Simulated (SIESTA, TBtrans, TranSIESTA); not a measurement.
# two Al(111) faces with their outer planes 4.3 Å apart: electron transport

Wanted: T(E) and the current-voltage curve of two Al(111) faces with their outer planes 4.3 Å apart. The current runs along the third cell vector; the first and last atoms are layers of the leads.

Program: SIESTA 5.4.2, TranSIESTA 5.4.2 and TBtrans 5.4.2. Level of theory: LDA, numerical atomic orbitals (DZP), PseudoDojo norm-conserving files converted to PSML; Green functions with half-infinite leads, in the first sound run; inputs show where later runs differ. Results are calculated unless marked as measured.

### Step 1. The structure

The cell holds 12 atoms: 12 Al. Its edges and angles: a = 2.857 Å, b = 2.857 Å, c = 29.957 Å, α = 90.0°, β = 90.0°, γ = 60.0°. Regions: left electrode layer, 3 atoms (3 Al); scattering region, 6 atoms (6 Al); right electrode layer, 3 atoms (3 Al). The structure's axis is c.

Structure file:

```
Al
1.0
     2.85671    0.00000    0.00000
     1.42836    2.47398    0.00000
     0.00000    0.00000   29.95745
Al
12
Direct
  0.00000 0.00000 0.03893
  0.33333 0.33333 0.11679
  0.66667 0.66667 0.19465
  0.00000 0.00000 0.27251
  0.33333 0.33333 0.35037
  0.66667 0.66667 0.42823
  0.00000 0.00000 0.57177
  0.33333 0.33333 0.64963
  0.66667 0.66667 0.72749
  0.00000 0.00000 0.80535
  0.33333 0.33333 0.88321
  0.66667 0.66667 0.96107
```

### Step 2. Bulk run of the lead

The half-infinite leads enter through self-energies, which come from the Hamiltonian of one bulk principal layer. This run also gives the lead's Fermi level, to which the junction is matched.

Input file ELEC.fdf:

```
SystemLabel ELEC
NumberOfAtoms 3
NumberOfSpecies 1
%block ChemicalSpeciesLabel
  1 13 Al
%endblock ChemicalSpeciesLabel
LatticeConstant 1.0 Ang
%block LatticeVectors
  2.856711 0.000000 0.000000
  1.428356 2.473985 0.000000
  0.000000 0.000000 6.997485
%endblock LatticeVectors
AtomicCoordinatesFormat Ang
%block AtomicCoordinatesAndAtomicSpecies
  0.000000 0.000000 1.166248 1
  1.428356 0.824662 3.498743 1
  2.856711 1.649323 5.831238 1
%endblock AtomicCoordinatesAndAtomicSpecies
XC.Functional LDA
XC.Authors PW92
PAO.BasisSize DZP
PAO.EnergyShift 0.01 Ry
PAO.SplitNorm 0.15
Mesh.Cutoff 250 Ry
ElectronicTemperature 300 K
Spin non-polarized
MaxSCFIterations 200
SCF.MustConverge true
SCF.DM.Tolerance 0.0001
SCF.H.Tolerance 0.001 eV
SCF.Mixer.Method Pulay
SCF.Mixer.Weight 0.05
SCF.Mixer.History 10
WriteMullikenPop 1
%block kgrid.MonkhorstPack
  10 0 0 0.0
  0 10 0 0.0
  0 0 14 0.0
%endblock kgrid.MonkhorstPack
Diag.ParallelOverK true
TS.HS.Save true
TS.DE.Save true
```

Run with:

```bash
$ OMP_NUM_THREADS=1 mpirun -n 4 siesta ELEC.fdf > main.lead.out
```

The program printed:

```text
[set-up: chosen lines alone; mixer, timer, moment and ruler lines and repeats of a warning are left out throughout]
                           *  WELCOME TO SIESTA  *
reinit: Reading from file ELEC.fdf
reinit: System Label: ELEC
%block PAO.Basis                 # Define Basis set
# WARNING: This information might be incomplete!
Al                    2                    # Species label, number of l-shells
 n=3   0   2                         # n, l, Nzeta
   6.130      4.449
   1.000      1.000
 n=3   1   2 P   1                   # n, l, Nzeta, Polarization, NzetaPol
   7.953      5.877
   1.000      1.000
%endblock PAO.Basis
siesta: System type = bulk
initatomlists: Number of atoms, orbitals, and projectors:      3    39    54
redata: Spin configuration                          = none
redata: Mesh Cutoff                                 =   250.0000 Ry
redata: Max. number of SCF Iter                     =      200
Total number of electrons:     9.000000
siesta: k-grid: Number of k-points = 760
Attempting to read DM from file... Failed...
InitMesh: MESH = 24 x 24 x 72 = 41472
InitMesh: Mesh cutoff (required, used) =   250.000   260.094 Ry
[...]
iscf     Eharris(eV)        E_KS(eV)     FreeEng(eV)     dDmax    Ef(eV) dHmax(eV)
   scf:    1     -183.897330     -192.603994     -192.607741  1.649350 -4.699469  0.100316
   scf:    2     -192.605065     -192.604530     -192.608287  0.002198 -4.701529  0.094990
   scf:    3     -192.613630     -192.609222     -192.613050  0.036436 -4.738701  0.000644
   scf:    4     -192.609222     -192.609222     -192.613051  0.000128 -4.738599  0.000400
   scf:    5     -192.609222     -192.609222     -192.613051  0.000106 -4.738830  0.000069
mix: Pulay -- inversion failed, > SVD [rank/size] 2 / 4
   scf:    6     -192.609222     -192.609222     -192.613051  0.000015 -4.738849  0.000045
SCF Convergence by DM+H criterion
max |DM_out - DM_in|         :     0.0000152877
max |H_out - H_in|      (eV) :     0.0000447059
SCF cycle converged after 6 iterations
[...]
siesta: E_KS(eV) =             -192.6092
[...]
Max    0.000000    constrained
[...]
siesta: Final energy (eV):
siesta:  Band Struct. =     -83.519275
siesta:       Kinetic =      69.659820
siesta:       Hartree =       0.268817
siesta:         Edftu =       0.000000
siesta:       Eso     =       0.000000
siesta:    Ext. field =       0.000000
siesta:         Exch. =     -76.520328
siesta:         Corr. =     -14.232819
siesta:     Bulk bias =       0.000000
siesta:   Exch.-corr. =     -90.753147
siesta:  Ion-electron =     -64.738930
siesta:       Ion-ion =    -107.045782
siesta:       Ekinion =       0.000000
siesta: D3 dispersion =       0.000000
siesta:         Total =    -192.609222
siesta:         Fermi =      -4.738849
[...]
WARNING: BASIS_ENTHALPY and BASIS_HARRIS_ENTHALPY files are deprecated. They will be removed in future releases.
[...]
Mulliken Atomic Populations:
Atom #   charge [q] valence [e]  Species
     1    -0.000000    3.000000  Al
     2    -0.000000    3.000000  Al
     3     0.000000    3.000000  Al
--------------------
 Total     0.000000
[...]
Job completed
Job completed
```

Elapsed: 11 s, on 4 MPI ranks of Arm Neoverse V1, shared host; peak memory 0.68 GiB.

This step gave:

```
free energy                                    : -192.6131 eV
Fermi energy                                   : -4.739 eV
orbitals                                       : 39
largest coupling past the next principal layer : 6.47e-8 eV
```

SIESTA lists orbital radii in bohr. The longest on the lead's atoms, 7.95 bohr, is 4.21 Å, so two such orbitals overlap up to 8.42 Å; the nearest atoms of layers two apart are 9.47 Å apart. The projectors of the pseudopotentials let the Hamiltonian reach a little farther than the overlap.

The open system couples each principal layer to its neighbours alone. The stored Hamiltonian's elements past the next layer are 6.5e-8 eV at most, small enough to leave out.

### Step 3. The junction at zero bias, case first run

This step: LDA, numerical atomic orbitals (DZP), PseudoDojo norm-conserving files converted to PSML; open system by non-equilibrium Green functions (TranSIESTA 5.4.2).

The scattering region is made self-consistent with the leads attached; the density comes from a contour in the complex plane, and the charge is free to flow in or out.

Input file DEV.fdf:

```
SystemLabel DEV
NumberOfAtoms 12
NumberOfSpecies 1
%block ChemicalSpeciesLabel
  1 13 Al
%endblock ChemicalSpeciesLabel
LatticeConstant 1.0 Ang
%block LatticeVectors
  2.856711 0.000000 0.000000
  1.428356 2.473985 0.000000
  0.000000 0.000000 29.957446
%endblock LatticeVectors
AtomicCoordinatesFormat Ang
%block AtomicCoordinatesAndAtomicSpecies
  0.000000 0.000000 1.166248 1
  1.428356 0.824662 3.498743 1
  2.856711 1.649323 5.831238 1
  0.000000 0.000000 8.163733 1
  1.428356 0.824662 10.496228 1
  2.856711 1.649323 12.828723 1
  0.000000 0.000000 17.128723 1
  1.428356 0.824662 19.461218 1
  2.856711 1.649323 21.793713 1
  0.000000 0.000000 24.126208 1
  1.428356 0.824662 26.458703 1
  2.856711 1.649323 28.791198 1
%endblock AtomicCoordinatesAndAtomicSpecies
XC.Functional LDA
XC.Authors PW92
PAO.BasisSize DZP
PAO.EnergyShift 0.01 Ry
PAO.SplitNorm 0.15
Mesh.Cutoff 250 Ry
ElectronicTemperature 300 K
Spin non-polarized
MaxSCFIterations 200
SCF.MustConverge true
SCF.DM.Tolerance 0.002
SCF.H.Tolerance 0.03 eV
TS.SCF.DM.Tolerance 0.0001
TS.SCF.H.Tolerance 2.205e-04 Ry
SCF.Mixer.Method Pulay
SCF.Mixer.Weight 0.05
SCF.Mixer.History 10
WriteMullikenPop 1
%block kgrid.MonkhorstPack
  10 0 0 0.0
  0 10 0 0.0
  0 0 2 0.0
%endblock kgrid.MonkhorstPack
%block TS.Elecs
  Left
  Right
%endblock TS.Elecs
%block TS.Elec.Left
  HS ELEC.TSHS
  DM-init bulk
  chemical-potential Left
  semi-inf-direction -A3
  electrode-position 1
  bulk true
  Eta 0.0001 eV
  Out-of-core true
  tbt.Out-of-core false
%endblock TS.Elec.Left
%block TS.Elec.Right
  HS ELEC.TSHS
  DM-init bulk
  chemical-potential Right
  semi-inf-direction +A3
  electrode-position end -1
  bulk true
  Eta 0.0001 eV
  Out-of-core true
  tbt.Out-of-core false
%endblock TS.Elec.Right
%block TS.ChemPots
  Left
  Right
%endblock TS.ChemPots
%block TS.ChemPot.Left
  mu V/2
  contour.eq
    begin
      C-Left
      T-Left
    end
%endblock TS.ChemPot.Left
%block TS.Contour.C-Left
  part circle
  from -30.0 eV + V/2 to -10 kT + V/2
  points 25
  method g-legendre
%endblock TS.Contour.C-Left
%block TS.Contour.T-Left
  part tail
  from prev to inf
  points 10
  method g-fermi
%endblock TS.Contour.T-Left
%block TS.ChemPot.Right
  mu -V/2
  contour.eq
    begin
      C-Right
      T-Right
    end
%endblock TS.ChemPot.Right
%block TS.Contour.C-Right
  part circle
  from -30.0 eV - V/2 to -10 kT - V/2
  points 25
  method g-legendre
%endblock TS.Contour.C-Right
%block TS.Contour.T-Right
  part tail
  from prev to inf
  points 10
  method g-fermi
%endblock TS.Contour.T-Right
TS.Elecs.Neglect.Principal true
TS.Contours.Eq.Pole 2.5 eV
%block TS.Contours.nEq
  neq
%endblock TS.Contours.nEq
%block TS.Contour.nEq.neq
  part line
  from -|V|/2 - 5 kT to |V|/2 + 5 kT
  delta 0.02 eV
  method mid-rule
%endblock TS.Contour.nEq.neq
Diag.ParallelOverK true
SaveElectrostaticPotential true
DM.UseSaveDM true
SolutionMethod transiesta
TS.Voltage 0 eV
TS.SCF.dQ.Converge false
TS.Contours.nEq.Eta 0.005 eV
```

Run with:

```bash
$ OMP_NUM_THREADS=1 mpirun -n 4 siesta DEV.fdf > main.scf0.out
```

The program printed:

```text
[set-up: chosen lines alone; mixer, timer, moment and ruler lines and repeats of a warning are left out throughout]
                           *  WELCOME TO SIESTA  *
reinit: Reading from file DEV.fdf
reinit: System Label: DEV
# WARNING: This information might be incomplete!
siesta: System type = bulk
initatomlists: Number of atoms, orbitals, and projectors:     12   156   216
redata: Spin configuration                          = none
redata: Mesh Cutoff                                 =   250.0000 Ry
redata: Max. number of SCF Iter                     =      200
Total number of electrons:    36.000000
siesta: k-grid: Number of k-points = 116
Electrode: Left has very few k-points in the semi-infinite direction, at least 20 is recommended.
ts: Voltage                                         =    0.0000 Volts
ts: Electronic temperature                          =  300.000000 K
ts: Solution method                                 =    BTD
ts:           >> Electrodes <<
ts: >> Left
ts:   Semi-infinite direction for electrode         = negative wrt. E3
ts:   Chemical shift                                =    0.000000 eV
ts:   Electronic temperature                        =  300.000000 K
ts:   Bulk H, S in electrode region                 =    T
ts: >> Right
ts:   Semi-infinite direction for electrode         = positive wrt. E3
ts:   Chemical shift                                =    0.000000 eV
ts:   Electronic temperature                        =  300.000000 K
ts:   Bulk H, S in electrode region                 =    T
ts:            >> Residual contour <<
ts:    Number of poles                              =   16
ts:          >> Equilibrium contour <<
 Left principal cell is extending out with 384 elements:
    Atom 3 connects with atom 1
    Orbital 37 connects with orbital 11
    Hamiltonian value: |H(37,6368)|@R=2 =  0.647E-07 eV
    Overlap          :  S(37,6368)|@R=2 =   0.00
 Right principal cell is extending out with 384 elements:
    Atom 1 connects with atom 3
    Orbital 11 connects with orbital 37
    Hamiltonian value: |H(11,9826)|@R=-2 =  0.647E-07 eV
    Overlap          :  S(11,9826)|@R=-2 =   0.00
Attempting to read DM, EDM from TSDE file... Failed...
Attempting to read DM from file... Failed...
transiesta: Initialization run using siesta
InitMesh: MESH = 24 x 24 x 288 = 165888
InitMesh: Mesh cutoff (required, used) =   250.000   255.433 Ry
[...]
iscf     Eharris(eV)        E_KS(eV)     FreeEng(eV)     dDmax    Ef(eV) dHmax(eV)
   scf:    1     -735.374828     -768.979610     -768.994874  1.649716 -4.689759 11.457104
   scf:    2     -750.987186     -764.367507     -764.381591  0.021256 -4.913839 37.926496
   scf:    3     -770.731245     -769.568692     -769.582343  0.011400 -4.725869  4.039774
   scf:    4     -769.661800     -769.666791     -769.681031  0.003307 -4.724605  1.216722
   scf:    5     -769.716934     -769.703899     -769.718830  0.009306 -4.785668  0.550380
   scf:    6     -769.696112     -769.707358     -769.722695  0.005418 -4.797013  1.499517
   scf:    7     -768.755068     -769.423724     -769.439086  0.012791 -4.947974  8.973883
   scf:    8     -769.802377     -769.715161     -769.730984  0.008040 -4.948520  1.472225
   scf:    9     -769.721192     -769.718356     -769.734187  0.000519 -4.949272  1.172331
   scf:   10     -769.712250     -769.719607     -769.735215  0.010569 -4.991951  0.505290
   scf:   11     -769.715982     -769.718143     -769.733713  0.000352 -4.986561  0.599900
   scf:   12     -769.713624     -769.721445     -769.737290  0.001937 -5.003558  1.063635
   scf:   13     -769.725957     -769.725688     -769.741531  0.000441 -5.011327  0.027506
SCF Convergence by DM+H criterion
max |DM_out - DM_in|         :     0.0004409265
max |H_out - H_in|      (eV) :     0.0275064685
SCF cycle converged after 13 iterations
[...]
*  WELCOME TO TRANSIESTA  *
[...]
transiesta: Initializing bulk DM in electrodes.
[...]
transiesta: Charge distribution, target =     36.00000
Total charge                  [Q]  :     36.01482
Device                        [D]  :     17.05588
Left                          [E1] :     8.03826
Left                 / device [C1] :     0.96034
Right                         [E2] :     8.03826
Right                / device [C2] :     0.96034
Other                         [O]  :      0.96174
Excess charge                [dQ]  :  1.48217E-02
ts-q:         D        E1        C1        E2        C2         dQ
ts-q:    17.177     8.038     1.025     8.038     1.025  0.265E+00
[...]
iscf     Eharris(eV)        E_KS(eV)     FreeEng(eV)     dDmax    Ef(eV) dHmax(eV)
ts-scf:    1     -974.830608     -972.751416     -972.751416  0.026124 -5.011327  3.288241
ts-q:   570.013     8.038  -556.951     8.038  -549.986 -0.556E+03
ts-scf:    2  6435785.891959  1715484.235254  1715484.235254404.358381 -5.011327**********
ts-q:    17.358     8.038     0.954     8.038     0.942  0.293E+00
ts-scf:    3    -5039.734346     -972.073127     -972.073127404.362149 -5.011327  6.869293
ts-q:    17.246     8.038     0.937     8.038     0.984  0.205E+00
ts-scf:    4     -971.204079     -971.749591     -971.749591  0.016135 -5.011327  5.985093
ts-q:    17.242     8.038     0.965     8.038     0.958  0.204E+00
ts-scf:    5     -971.823213     -971.869379     -971.869379  0.011188 -5.011327  3.537584
[... further lines left out ...]
ts-q:    17.022     8.038     0.949     8.038     0.960 -0.307E-01
ts-scf:   20     -969.290545     -969.831476     -969.831476  0.009290 -5.011327  1.415048
ts-q:    17.018     8.038     0.948     8.038     0.957 -0.388E-01
ts-scf:   21     -969.639091     -969.737164     -969.737164  0.001573 -5.011327  1.474317
ts-q:    17.045     8.038     0.960     8.038     0.960  0.372E-02
ts-scf:   22     -970.703735     -970.224839     -970.224839  0.007703 -5.011327  0.061512
ts-q:    17.043     8.038     0.960     8.038     0.960  0.237E-03
ts-scf:   23     -970.152099     -970.189052     -970.189052  0.000665 -5.011327  0.031557
ts-q:    17.044     8.038     0.960     8.038     0.960  0.158E-02
ts-scf:   24     -970.220402     -970.204542     -970.204542  0.000370 -5.011327  0.040461
ts-q:    17.043     8.038     0.960     8.038     0.960  0.402E-03
ts-scf:   25     -970.179483     -970.192204     -970.192204  0.000347 -5.011327  0.005566
ts-q:    17.043     8.038     0.960     8.038     0.960  0.331E-03
ts-scf:   26     -970.191140     -970.191683     -970.191683  0.000100 -5.011327  0.004831
ts-q:    17.042     8.038     0.960     8.038     0.960  0.332E-03
ts-scf:   27     -970.192308     -970.191996     -970.191996  0.000178 -5.011327  0.007293
ts-q:    17.042     8.038     0.960     8.038     0.960  0.401E-03
ts-scf:   28     -970.193976     -970.192975     -970.192975  0.000136 -5.011327  0.003037
ts-q:    17.042     8.038     0.960     8.038     0.960  0.390E-03
ts-scf:   29     -970.192841     -970.192909     -970.192909  0.000007 -5.011327  0.003714
ts-q:    17.043     8.038     0.960     8.038     0.960  0.582E-03
ts-scf:   30     -970.197598     -970.195224     -970.195224  0.000090 -5.011327  0.004789
ts-q:    17.043     8.038     0.960     8.038     0.960  0.570E-03
ts-scf:   31     -970.195040     -970.195134     -970.195134  0.000042 -5.011327  0.002503
SCF Convergence by DM+H criterion
max |DM_out - DM_in|         :     0.0000423485
max |H_out - H_in|      (eV) :     0.0025031043
     Q(TS) - Q(dev)          :     0.0005697882
SCF cycle converged after 31 iterations
[...]
siesta: E_KS(eV) =             -769.6941
[...]
Max    0.187227    constrained
[...]
Max    0.148179    constrained
[...]
transiesta: Charge distribution, target =     36.00000
Total charge                  [Q]  :     36.00057
Device                        [D]  :     17.04257
Left                          [E1] :     8.03826
Left                 / device [C1] :     0.95987
Right                         [E2] :     8.03826
Right                / device [C2] :     0.95988
Other                         [O]  :      0.96174
Excess charge                [dQ]  :  5.69788E-04
[...]
siesta: Final energy (eV):
siesta:  Band Struct. =    -340.164618
siesta:       Kinetic =     275.085194
siesta:       Hartree =     160.414584
siesta:         Edftu =       0.000000
siesta:       Eso     =       0.000000
siesta:    Ext. field =       0.000000
siesta:         Exch. =    -304.038696
siesta:         Corr. =     -56.721196
siesta:     Bulk bias =       0.000000
siesta:   Exch.-corr. =    -360.759892
siesta:  Ion-electron =    -583.081013
siesta:       Ion-ion =    -261.353015
siesta:       Ekinion =       0.000000
siesta: D3 dispersion =       0.000000
siesta:         Total =    -769.694142
ts:         E-dN  =       0.000000
ts:     Band Stru =    -178.790863
ts:       Kinetic =     141.459472
ts:      Ion-elec =    -649.956282
ts:         Total =    -970.195134
siesta:         Fermi =      -5.011327
siesta: Atomic forces (eV/Ang):
siesta:      1    0.000000   -0.000000   -0.001095
siesta:      2   -0.000003   -0.000001   -0.020621
siesta:      3    0.000002   -0.000001   -0.187227
siesta:      4    0.000001    0.000003    0.023158
siesta:      5    0.000001    0.000000   -0.029487
siesta:      6   -0.000001   -0.000000    0.148179
siesta:      7   -0.000001   -0.000001   -0.147239
siesta:      8    0.000001    0.000000    0.030322
siesta:      9    0.000002    0.000003   -0.022876
siesta:     10    0.000002   -0.000002    0.186909
siesta:     11   -0.000003   -0.000001    0.019702
siesta:     12    0.000000    0.000000    0.000275
siesta: ----------------------------------------
siesta:    Tot   -0.000000    0.000000   -0.000000
[...]
WARNING: BASIS_ENTHALPY and BASIS_HARRIS_ENTHALPY files are deprecated. They will be removed in future releases.
[...]
Mulliken Atomic Populations:
Atom #   charge [q] valence [e]  Species
     1     0.000000    3.000000  Al
     2     0.000360    2.999640  Al
     3     0.000579    2.999421  Al
     4     0.026824    2.973176  Al
     5     0.026732    2.973268  Al
     6    -0.054800    3.054800  Al
     7    -0.054799    3.054799  Al
     8     0.026726    2.973274  Al
     9     0.026873    2.973127  Al
    10     0.000576    2.999424  Al
    11     0.000358    2.999642  Al
    12     0.000000    3.000000  Al
--------------------
 Total    -0.000570
[...]
Job completed
Job completed
```

It took 2 min on 4 MPI ranks; peak memory 0.91 GiB.

This step gave:

| Quantity | Value |
| --- | --- |
| orbitals | 156 |
| excess charge of the open region | 5.70e-4 e |

The open region is not held to a fixed charge; it ends 5.7e-4 electron over neutrality, which is small.

(Continued in part 2 of 3.)

[Logs are printed without paths, hosts, clocks, repeated set-up lines and the standing remarks that a program may print on its own settings, such as how far it seeks lower states.]

[Hosts, paths, dates, database ids (printed as entryN), source tags and the programs' standing remarks are cut or masked in the printed files.]

[The hand estimate by Mott's formula is printed only where it lies within 25 % of the full integral.]
